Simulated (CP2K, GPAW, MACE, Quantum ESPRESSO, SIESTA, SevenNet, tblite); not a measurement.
**Which site? B in place of Si in Σ13 (320)[001] symmetric tilt boundary in Si with 25 % Ge, 7 of 14 solute atoms at the boundaries (56 atoms), by several methods**

At which of several sites of Σ13 (320)[001] symmetric tilt boundary in Si with 25 % Ge, 7 of 14 solute atoms at the boundaries (56 atoms) does B in place of Si cost least, and do cheaper methods find the same site as plane waves?

The results are calculated values.

## 1. Set-up

The cell holds 56 atoms (42 Si and 14 Ge), with edges of 5.54, 10.37 and 21.87 Å. Recipe: Two grains of Si, mirror images, two boundaries a cell, the joint chosen and relaxed with the MACE-MP-0b2 potential; the cell scaled by Vegard's rule for 14 Ge among 56 atoms, 7 of them put at random on the 28 sites nearest the other grain and the rest on the 28 sites farthest from it; atoms relaxed with that potential at fixed cell. Lattice constants are starting values near those of PBE. Then the atoms were relaxed with SevenNet 0 in the fixed cell. Regions: lower grain, 28 atoms; upper grain, 28 atoms.

## 2. The reference input

Quantum ESPRESSO 7.5: Kohn-Sham DFT, PBE, SSSP efficiency 1.3.0 pseudopotentials, plane waves. Its input, pw.in, for the unchanged cell:

```
&control
  calculation = 'scf'
  pseudo_dir = './pseudo'
  outdir = './tmp'
  disk_io = 'none'
  tprnfor = .true.
  tstress = .true.
/
&system
  ibrav = 0
  nat = 56
  ntyp = 2
  ecutwfc = 45
  ecutrho = 360
  nosym = .true.
  occupations = 'smearing'
  smearing = 'fd'
  degauss = 0.003675
/
&electrons
  conv_thr = 2.8e-07
  electron_maxstep = 100
  mixing_beta = 0.2
  mixing_mode = 'local-TF'
  diagonalization = 'david'
/
ATOMIC_SPECIES
Si 28.085 Si.upf
Ge 72.630 Ge.upf
CELL_PARAMETERS angstrom
5.54146 0.00000 0.00000
2.77073 9.99002 0.00000
0.00000 0.00000 21.87224
ATOMIC_POSITIONS crystal
Si 0.29710 0.19140 0.98307
Si 0.64656 0.01088 0.00384
Si 0.55206 0.81876 0.03945
Si 0.95339 0.66607 0.05373
[... 50 atom lines left out ...]
Si 0.94813 0.74905 0.50631
Si 0.30371 0.56979 0.48543
K_POINTS gamma
```

```console
$ OMP_NUM_THREADS=1 mpirun -np 4 pw.x -in pw.in > output.txt
```

Wall time 2.9 min (4 MPI ranks of Arm Neoverse N1, shared host); peak memory 3.2 GiB.

It converged with an r.m.s. force component of 0.23 eV/Å and a pressure of -2.0 GPa.

## 3. The levels

The levels share the cells and solve them as single points, though not every level runs every cell. CPU time is summed over a level's finished runs, on a host shared with the other runs, so it is rough; the force column is the median over cells of the r.m.s. difference of force components from the reference.

```
                   level                      basis or training data  k-points        spin  runs finished  CPU time  peak memory (GiB)  force difference (meV/Å)
                 QE, PBE     plane waves, SSSP efficiency, 45/360 Ry         Γ  some cells         6 of 6     2.2 h                3.2                 reference
   CP2K double zeta, PBE        DZVP-UZH, GTH-PBE potentials, 450 Ry         Γ         yes         5 of 5         -                  -                        34
CP2K double zeta, PBEsol        DZVP-UZH, GTH-PBE potentials, 450 Ry         Γ         yes         5 of 5         -                  -                        34
         tblite GFN1-xTB  tight binding with its own dispersion term         Γ           -         5 of 5         -                  -                       203
      MACE MP-0b3 medium          trained on PBE(+U) plane-wave data         -           -         6 of 6         -                  -                       195
              SevenNet 0          trained on PBE(+U) plane-wave data         -           -         6 of 6         -                  -                       215
```

Runs without a converged result: SIESTA DZP, PBE, 5 single points (cut at the time limit); GPAW dzp, PBE, 5 single points (cut at the time limit). A level enters a table below only where it finished every cell that the table needs.

The reference's own r.m.s. force component runs from 208 to 230 meV/Å over these cells. SevenNet 0 relaxed the atoms, so in the cells that it relaxed its own forces are small, and its entry isn't an independent test there.

## 4. The sites

Each changed cell was relaxed with SevenNet 0 before the single points. Neighbours are the site's nearest atoms before the change.

```
site  nearest atoms  their mean distance (Å)  atoms within 6 Å       region  largest move on relaxing (Å)  longest force left in the reference (eV/Å)
Si21            Si4                     2.37                39  lower grain                          0.28                                        0.71
Si40            Si4                     2.38                37  upper grain                          0.30                                        0.61
 Si2          Si3Ge                     2.42                40  lower grain                          0.28                                        0.82
 Si5         Si2Ge2                     2.42                40  lower grain                          0.31                                        0.74
Si11         Si2Ge2                     2.42                39  lower grain                          0.27                                        0.77
```

## 5. Site energies

All changed cells hold the same atoms, so within one level their energies compare with no chemical potential. Energies in eV, less that of Si21, the reference's cheapest site; the last column is the largest deviation from the reference once each row's mean is taken off.

```
                   level  Si21  Si40   Si2   Si5  Si11  cheapest  largest deviation
                 QE, PBE  0.00  0.08  0.09  0.24  0.33      Si21                  -
   CP2K double zeta, PBE  0.00  0.08  0.08  0.25  0.35      Si21               0.01
CP2K double zeta, PBEsol  0.00  0.07  0.08  0.25  0.35      Si21               0.01
         tblite GFN1-xTB  0.00  0.06  0.26  0.59  0.72      Si21               0.21
      MACE MP-0b3 medium  0.00  0.24  0.14  0.18  0.30      Si21               0.13
              SevenNet 0  0.00  0.18  0.17  0.50  0.66      Si21               0.17
```

## 6. Outcome

In the reference the cheapest site is Si21 (Si4, lower grain) and the dearest Si11 (Si2Ge2, lower grain), 0.33 eV higher. All 5 other levels pick the same cheapest site, and 3 give the whole order. The two cheapest sites lie only 0.083 eV apart in the reference, so their order is fragile.

CP2K double zeta, PBE follows the reference most closely (0.01 eV at worst) and tblite GFN1-xTB least (0.21 eV). The other programs at PBE deviate by 0.01 eV at most, the learned potentials by 0.13 to 0.17 eV. The reference's gap of 0.63 eV in the unchanged cell becomes 0.64 eV between partly filled levels and the next empty one (Si21), 0.62 eV between partly filled levels and the next empty one (Si40), 0.54 eV between partly filled levels and the next empty one (Si2), 0.62 eV between partly filled levels and the next empty one (Si5) and 0.61 eV between partly filled levels and the next empty one (Si11).

Caveats: The geometries are those of SevenNet 0; forces of up to 0.82 eV/Å remain in the reference, so relaxing in DFT would lower the energies, by amounts that can differ from site to site and can change the order. For SevenNet 0 alone these are relaxed energies. Defects interact with their periodic images. Only 5 of the 42 Si sites are compared. Learned potentials don't solve for electrons, so the charge or spin state of a defect can't be set in them. The cell is under 6 Å thick along one periodic direction, so every atom has periodic images of itself close by, which move with it. The reference samples only Γ, in a cell whose shortest periodic width is 5 Å. The reference isn't exact: its cutoffs and mesh weren't converged further here. The learned potentials mimic data converged in k, so the sampling error of the reference's coarse mesh counts against them here, while programs on the same mesh share it. Spin–orbit coupling is left out. Where levels are smeared, the DFT runs use Fermi–Dirac occupations at 580 K (0.05 eV), and energies are free energies.

[Logs are printed without paths, hosts, clocks, repeated set-up lines and the standing remarks that a program may print on its own settings, such as how far it seeks lower states.]

[Hosts, paths, dates, database ids (printed as entryN), source tags and the programs' standing remarks are cut or masked in the printed files.]
